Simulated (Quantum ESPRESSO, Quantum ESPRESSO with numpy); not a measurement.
# Carriers in AlGa3Sb4 (ordered alloy, x = 0.75, cubic ordering, run in its primitive cell, cell built by hand), part 6 of 7

Wanted: the gap, valleys, effective masses and constant-relaxation-time transport of AlGa3Sb4 (ordered alloy, x = 0.75, cubic ordering, run in its primitive cell, cell built by hand).

Quantum ESPRESSO 7.5; DFT PBEsol, scalar-relativistic, plane waves, GBRV ultrasoft pseudopotentials.

So far, gap on the ground-state mesh (eV): step 2 (a first look on a coarse mesh) 0.345; step 3 (relaxation) 0.324. The relaxed cell has a = 6.110 Å (conventional setting).

The structure was built from a prototype and need not be the compound's stable phase.

## 7. Curvature at the band edges

The curvature is taken from levels at small steps around each extremum, in 13 directions and at two step lengths.

Input file bands.in:

```
 &control
  verbosity = 'high'
    calculation='bands',
    prefix='x',
    outdir='./tmp',
    pseudo_dir='./pseudo',
 /
 &system
  nbnd = 74
    ibrav=0,
    nat=8,
    ntyp=3,
    ecutwfc=45.0,
    ecutrho=270.0,
    occupations='fixed',
 /
 &electrons
  diago_full_acc = .true.
  diago_thr_init = 1.0d-9
    conv_thr=1.0d-12,
    mixing_beta=0.7,
    electron_maxstep=100,
 /
ATOMIC_SPECIES
 Ga     69.7230  Ga.upf
 Al     26.9815  Al.upf
 Sb    121.7600  Sb.upf
CELL_PARAMETERS angstrom
     6.109688207    0.000000000    0.000000000
     0.000000000    6.109688207    0.000000000
     0.000000000    0.000000000    6.109688207
ATOMIC_POSITIONS crystal
 Ga     0.000000000   0.000000000   0.500000000
 Ga     0.000000000   0.500000000   0.000000000
 Ga     0.500000000   0.000000000   0.000000000
 Al     0.500000000   0.500000000   0.500000000
 Sb     0.249330668   0.249330668   0.750669332
 Sb     0.249330668   0.750669332   0.249330668
 Sb     0.750669332   0.249330668   0.249330668
 Sb     0.750669332   0.750669332   0.750669332
K_POINTS crystal
 159
   0.000000000  0.000000000  0.000000000 1
   0.007779097  0.000000000  0.000000000 1
   0.000000000  0.007779097  0.000000000 1
   0.000000000  0.000000000  0.007779097 1
   0.005500652  0.005500652  0.000000000 1
   0.005500652 -0.005500652  0.000000000 1
   0.005500652  0.000000000  0.005500652 1
   0.005500652  0.000000000 -0.005500652 1
      [... 151 more points cut here ...]
```

On the command line:

```bash
$ OMP_NUM_THREADS=1 mpirun -n 4 pw.x -nk 4 -in bands.in > bands.out
```

The log of the run:

```text
[banner, memory and clock lines left out]
Program PWSCF v.7.5

     Atomic positions and unit cell read from directory:
     ./tmp/x.save/

     Message from routine setup:
     using ibrav=0 with symmetry is DISCOURAGED, use correct ibrav instead

     G-vector sticks info

     bravais-lattice index     =            0
     lattice parameter (alat)  =      11.5456  a.u.
     unit-cell volume          =    1539.0536 (a.u.)^3
     number of atoms/cell      =            8
     number of atomic types    =            3
     number of electrons       =       120.00
     number of Kohn-Sham states=           74
     kinetic-energy cutoff     =      45.0000  Ry
     charge density cutoff     =     270.0000  Ry
     Exchange-correlation= SLA  PW   PSX  PSC
                           (   1   4  10   8   0   0   0)

     celldm(1)=  11.545637  celldm(2)=   0.000000  celldm(3)=   0.000000
     celldm(4)=   0.000000  celldm(5)=   0.000000  celldm(6)=   0.000000

     crystal axes: (cart. coord. in units of alat)
               a(1) = (   1.000000   0.000000   0.000000 )
               a(2) = (   0.000000   1.000000   0.000000 )
               a(3) = (   0.000000   0.000000   1.000000 )

     reciprocal axes: (cart. coord. in units 2 pi/alat)
               b(1) = (  1.000000  0.000000  0.000000 )
               b(2) = (  0.000000  1.000000  0.000000 )
               b(3) = (  0.000000  0.000000  1.000000 )

     PseudoPot. # 1 for Ga read from file:
     ./pseudo/Ga.upf
     Pseudo is Ultrasoft + core correction, Zval = 19.0
     Using radial grid of  871 points,  6 beta functions with:
                l(1) =   0
                l(2) =   0
                l(3) =   1
                l(4) =   1
                l(5) =   2
                l(6) =   2
     Q(r) pseudized with  8 coefficients,  rinner =    1.250   1.250   1.250
                                                       1.250   1.250

     PseudoPot. # 2 for Al read from file:
     ./pseudo/Al.upf
     Pseudo is Ultrasoft + core correction, Zval =  3.0
     Using radial grid of  893 points,  3 beta functions with:
                l(1) =   0
                l(2) =   1
                l(3) =   2
     Q(r) pseudized with  8 coefficients,  rinner =    0.900   0.900   0.900
                                                       0.900   0.900

     PseudoPot. # 3 for Sb read from file:
     ./pseudo/Sb.upf
     Pseudo is Ultrasoft + core correction, Zval = 15.0
     Using radial grid of  891 points,  6 beta functions with:
                l(1) =   0
                l(2) =   0
                l(3) =   1
                l(4) =   1
                l(5) =   2
                l(6) =   2
     Q(r) pseudized with  8 coefficients,  rinner =    1.350   1.350   1.350
                                                       1.350   1.350

     atomic species   valence    mass     pseudopotential
     Ga               19.00    69.72300     Ga( 1.00)
     Al                3.00    26.98150     Al( 1.00)
     Sb               15.00   121.76000     Sb( 1.00)

     24 Sym. Ops. (no inversion) found

   Cartesian axes

     site n.     atom                  positions (alat units)
         1        Ga     tau(   1) = (   0.0000000   0.0000000   0.5000000  )
         2        Ga     tau(   2) = (   0.0000000   0.5000000   0.0000000  )
         3        Ga     tau(   3) = (   0.5000000   0.0000000   0.0000000  )
         4        Al     tau(   4) = (   0.5000000   0.5000000   0.5000000  )
         5        Sb     tau(   5) = (   0.2493307   0.2493307   0.7506693  )
         6        Sb     tau(   6) = (   0.2493307   0.7506693   0.2493307  )
         7        Sb     tau(   7) = (   0.7506693   0.2493307   0.2493307  )
         8        Sb     tau(   8) = (   0.7506693   0.7506693   0.7506693  )

   Crystallographic axes

     site n.     atom                  positions (cryst. coord.)
         1        Ga     tau(   1) = (  0.0000000  0.0000000  0.5000000  )
         2        Ga     tau(   2) = (  0.0000000  0.5000000  0.0000000  )
         3        Ga     tau(   3) = (  0.5000000  0.0000000  0.0000000  )
         4        Al     tau(   4) = (  0.5000000  0.5000000  0.5000000  )
         5        Sb     tau(   5) = (  0.2493307  0.2493307  0.7506693  )
         6        Sb     tau(   6) = (  0.2493307  0.7506693  0.2493307  )
         7        Sb     tau(   7) = (  0.7506693  0.2493307  0.2493307  )
         8        Sb     tau(   8) = (  0.7506693  0.7506693  0.7506693  )

     number of k points=   159
                       cart. coord. in units 2pi/alat
        k(    1) = (   0.0000000   0.0000000   0.0000000), wk =   0.0125786
        k(    2) = (   0.0077791   0.0000000   0.0000000), wk =   0.0125786
        k(    3) = (   0.0000000   0.0077791   0.0000000), wk =   0.0125786
        k(    4) = (   0.0000000   0.0000000   0.0077791), wk =   0.0125786
        k(    5) = (   0.0055007   0.0055007   0.0000000), wk =   0.0125786
        k(    6) = (   0.0055007  -0.0055007   0.0000000), wk =   0.0125786
        [...]

                       cryst. coord.
        k(    1) = (   0.0000000   0.0000000   0.0000000), wk =   0.0125786
        k(    2) = (   0.0077791   0.0000000   0.0000000), wk =   0.0125786
        k(    3) = (   0.0000000   0.0077791   0.0000000), wk =   0.0125786
        k(    4) = (   0.0000000   0.0000000   0.0077791), wk =   0.0125786
        k(    5) = (   0.0055007   0.0055007   0.0000000), wk =   0.0125786
        k(    6) = (   0.0055007  -0.0055007   0.0000000), wk =   0.0125786
        [...]

     Dense  grid:   115313 G-vectors     FFT dimensions: (  64,  64,  64)

     Smooth grid:    62669 G-vectors     FFT dimensions: (  50,  50,  50)

     Dynamical RAM for                 wfc:       8.86 MB

     Dynamical RAM for     wfc (w. buffer):       8.86 MB

     Dynamical RAM for           str. fact:       5.28 MB

     Dynamical RAM for           local pot:       0.00 MB

     Dynamical RAM for          nlocal pot:      16.16 MB

     Dynamical RAM for                qrad:       3.96 MB

     Dynamical RAM for          rho,v,vnew:      11.28 MB

     Dynamical RAM for           G-vectors:       7.08 MB

     Dynamical RAM for          h,s,v(r/c):       1.00 MB

     Dynamical RAM for          <psi|beta>:       0.15 MB

     Dynamical RAM for                 psi:      17.72 MB

     Dynamical RAM for                hpsi:      17.72 MB

     Dynamical RAM for                spsi:      17.72 MB

     Dynamical RAM for      wfcinit/wfcrot:      17.84 MB

     Dynamical RAM for           addusdens:      84.90 MB

     Check: negative core charge=   -0.000004

     The potential is recalculated from file :
     ./tmp/x.save/charge-density

     Starting wfcs are   76 randomized atomic wfcs

     Band Structure Calculation
     Davidson diagonalization with overlap

     Computing kpt #:     1  of    40 on this pool

     Computing kpt #:     2  of    40 on this pool

     Computing kpt #:     3  of    40 on this pool

     Computing kpt #:     4  of    40 on this pool
     c_bands:  1 eigenvalues not converged

     Computing kpt #:     5  of    40 on this pool
     c_bands:  1 eigenvalues not converged

     Computing kpt #:     6  of    40 on this pool
     c_bands:  1 eigenvalues not converged

     Computing kpt #:     7  of    40 on this pool
     c_bands:  1 eigenvalues not converged

     Computing kpt #:     8  of    40 on this pool
     c_bands:  1 eigenvalues not converged

     Computing kpt #:     9  of    40 on this pool
     c_bands:  1 eigenvalues not converged

     Computing kpt #:    10  of    40 on this pool
     c_bands:  1 eigenvalues not converged

     Computing kpt #:    11  of    40 on this pool

     Computing kpt #:    12  of    40 on this pool

     Computing kpt #:    13  of    40 on this pool

     Computing kpt #:    14  of    40 on this pool

     Computing kpt #:    15  of    40 on this pool
     c_bands:  1 eigenvalues not converged

     Computing kpt #:    16  of    40 on this pool
     c_bands:  1 eigenvalues not converged

[...]
c_bands:  1 eigenvalues not converged

[...]
c_bands:  1 eigenvalues not converged

[...]
c_bands:  1 eigenvalues not converged

[...]
c_bands:  1 eigenvalues not converged

[...]
c_bands:  1 eigenvalues not converged

[...]
c_bands:  1 eigenvalues not converged

[...]
c_bands:  1 eigenvalues not converged

     Computing kpt #:    33  of    40 on this pool
     c_bands:  1 eigenvalues not converged

     Computing kpt #:    34  of    40 on this pool
     c_bands:  1 eigenvalues not converged

     Computing kpt #:    35  of    40 on this pool
     c_bands:  1 eigenvalues not converged

     Computing kpt #:    36  of    40 on this pool
     c_bands:  1 eigenvalues not converged

     Computing kpt #:    37  of    40 on this pool
     c_bands:  1 eigenvalues not converged

     Computing kpt #:    38  of    40 on this pool
     c_bands:  1 eigenvalues not converged

     Computing kpt #:    39  of    40 on this pool
     c_bands:  1 eigenvalues not converged

     Computing kpt #:    40  of    40 on this pool
     c_bands:  1 eigenvalues not converged

     ethr =  1.00E-09,  avg # of iterations = 81.9

     End of band structure calculation

          k = 0.0000 0.0000 0.0000 (  7809 PWs)   bands (ev):

   -86.6089 -86.6089 -86.6089 -86.6085 -86.6085 -86.6085 -86.6077 -86.6077
   -86.6077 -20.8876 -20.8876 -20.8831 -20.8831 -20.8831 -20.8786 -20.8786
   -20.8786 -20.8709 -20.8632 -20.8632 -20.8632 -20.8563 -20.8563 -20.8563
   -20.8551 -20.8551 -20.8517 -20.8517 -20.8517  -7.2113  -7.2113  -7.2113
    -7.1690  -7.1690  -7.1690  -7.1515  -7.1515  -7.1515  -7.1398  -7.1355
    -7.1355  -7.1253  -7.1253  -7.1249  -3.6615  -1.2939  -1.2939  -1.2939
     0.9455   0.9455   1.6900   5.2030   5.2030   5.2030   5.2073   5.2073
     5.2073   7.7061   7.7061   7.7061   8.0300   8.5232   8.5232   8.8690
     8.8690   8.8690   9.1584  10.5717  10.5717  10.5717  13.5416  16.1485
    16.1485  16.4416

          k = 0.0078 0.0000 0.0000 (  7837 PWs)   bands (ev):

   -86.6089 -86.6089 -86.6089 -86.6087 -86.6086 -86.6086 -86.6078 -86.6078
   -86.6078 -20.8876 -20.8876 -20.8831 -20.8831 -20.8831 -20.8786 -20.8786
   -20.8786 -20.8709 -20.8632 -20.8632 -20.8632 -20.8563 -20.8563 -20.8563
   -20.8552 -20.8551 -20.8517 -20.8517 -20.8517  -7.2113  -7.2113  -7.2113
    -7.1690  -7.1690  -7.1690  -7.1515  -7.1515  -7.1515  -7.1398  -7.1355
    -7.1355  -7.1253  -7.1253  -7.1249  -3.6613  -1.2948  -1.2939  -1.2939
     0.9456   0.9463   1.6904   5.2023   5.2028   5.2028   5.2067   5.2073
[...]
16.1485  16.4393

          k = 0.0000 0.0078 0.0000 (  7837 PWs)   bands (ev):

[...]
16.1485  16.4393

          k = 0.0000 0.0000 0.0078 (  7837 PWs)   bands (ev):

[...]
16.1485  16.4398

     [... levels at further points cut ...]
          k = 0.0168-0.0168-0.0168 (  7839 PWs)   bands (ev):

[...]
-86.6078 -20.8876 -20.8876 -20.8831 -20.8831 -20.8831 -20.8786 -20.8786
   -20.8786 -20.8709 -20.8632 -20.8632 -20.8632 -20.8563 -20.8563 -20.8563
   -20.8552 -20.8552 -20.8517 -20.8517 -20.8517  -7.2113  -7.2112  -7.2112
    -7.1691  -7.1690  -7.1690  -7.1516  -7.1516  -7.1516  -7.1398  -7.1355
    -7.1355  -7.1253  -7.1253  -7.1249  -3.6586  -1.2982  -1.2982  -1.2968
     0.9521   0.9521   1.6954   5.1928   5.1928   5.1970   5.2059   5.2095
     5.2095   7.5764   7.7011   7.7011   8.1397   8.5332   8.5332   8.8801
     8.8828   8.8828   9.1745  10.5788  10.5789  10.5789  13.5598  16.1100
    16.1100  16.4137

     XML data file, pseudopotentials, collected wavefunctions
```

The job ended after 6 min (4 MPI ranks of Intel Xeon Platinum 8488C (Sapphire Rapids), shared host; peak memory 0.16 GiB; 24 min of CPU time).

Numbers from this step:

* gap: 0.324 eV
* least direct gap at the extrema: 0.324 eV

Principal masses from central differences at 0.008 and 0.03 1/Å; none where several bands meet, where no mass tensor could be fitted or where the gap at the point is too small for a parabola; 0.04 and 0.08 1/Å away from Γ, extrapolated to zero step, since the plane-wave count jumps with k. Band extrema:

```tsv
band	point	k1	k2	k3	valleys in the zone	degeneracy	E - E_VBM (eV)	direct gap there (eV)	m1 (m_e)	m2 (m_e)	m3 (m_e)	DOS mass of one valley (m_e)	conductivity mass (m_e)	non-parabolicity (1/eV)
conduction	Γ	0	0	0	1	1	0.324	0.324	0.0229	0.0229	0.0229	0.0229	0.0229	3.2
conduction	R	-0.5	-0.5	-0.5	1	3	0.4055	1.471	-	-	-	-	-	-
valence	Γ	0	0	0	1	3	0	0.324	-	-	-	-	-	-
```

Cartesian directions of the cell. Directional masses, by row:

```tsv
band	point	branch from the edge	offset from the edge (eV)	m along 100 (m_e)	m along 010 (m_e)	m along 001 (m_e)	m along 110 (m_e)	m along 101 (m_e)	m along 011 (m_e)	m along 111 (m_e)
conduction	Γ	1	0	0.0229	0.0229	0.0229	0.0229	0.0229	0.0229	0.0229
conduction	R	1	0	0.119	0.119	0.119	0.221	0.221	0.221	0.314
conduction	R	2	0	0.113	0.113	0.113	0.113	0.113	0.113	0.0875
conduction	R	3	0	0.113	0.113	0.113	0.0788	0.0788	0.0788	0.0875
valence	Γ	1	0	0.286	0.286	0.286	2.24	2.24	2.24	0.687
valence	Γ	2	0	0.286	0.286	0.286	0.286	0.286	0.286	0.687
valence	Γ	3	0	0.022	0.022	0.022	0.0206	0.0206	0.0206	0.0202
```

Band alignment, in eV, zero at the valence-band maximum:

```tsv
	energy (eV)
conduction Γ	0.32
conduction R	0.41
conduction R	0.41
conduction R	0.41
valence Γ	0.00
valence Γ	0.00
valence Γ	0.00
```

The refined gap is 0.324 eV, within a few meV of the value on the ground-state mesh. The valence top is threefold here, which spin–orbit coupling would split.

## 8. Transport from the interpolated bands

The bands are interpolated by star functions and summed on a fine mesh. With rigid bands and one relaxation time τ, the Seebeck coefficient is free of τ and the conductivities scale with it.

This step: DFT PBEsol, scalar-relativistic, plane waves, GBRV ultrasoft pseudopotentials (Quantum ESPRESSO with numpy post-processing).

This step gave:

```
hole density-of-states mass at 300 K     : 0.75 m_e, all valleys
electron density-of-states mass at 300 K : 0.0844 m_e, all valleys; rough where light
gap used                                 : 0.324 eV
```

(Continued in part 7 of 7.)

[Launcher and loader lines and one remark on files are left out of these logs.]

[Logs are printed without paths, hosts, clocks, repeated set-up lines and the standing remarks that a program may print on its own settings, such as how far it seeks lower states.]

[Hosts, paths, dates, database ids (printed as entryN), source tags and the programs' standing remarks are cut or masked in the printed files.]
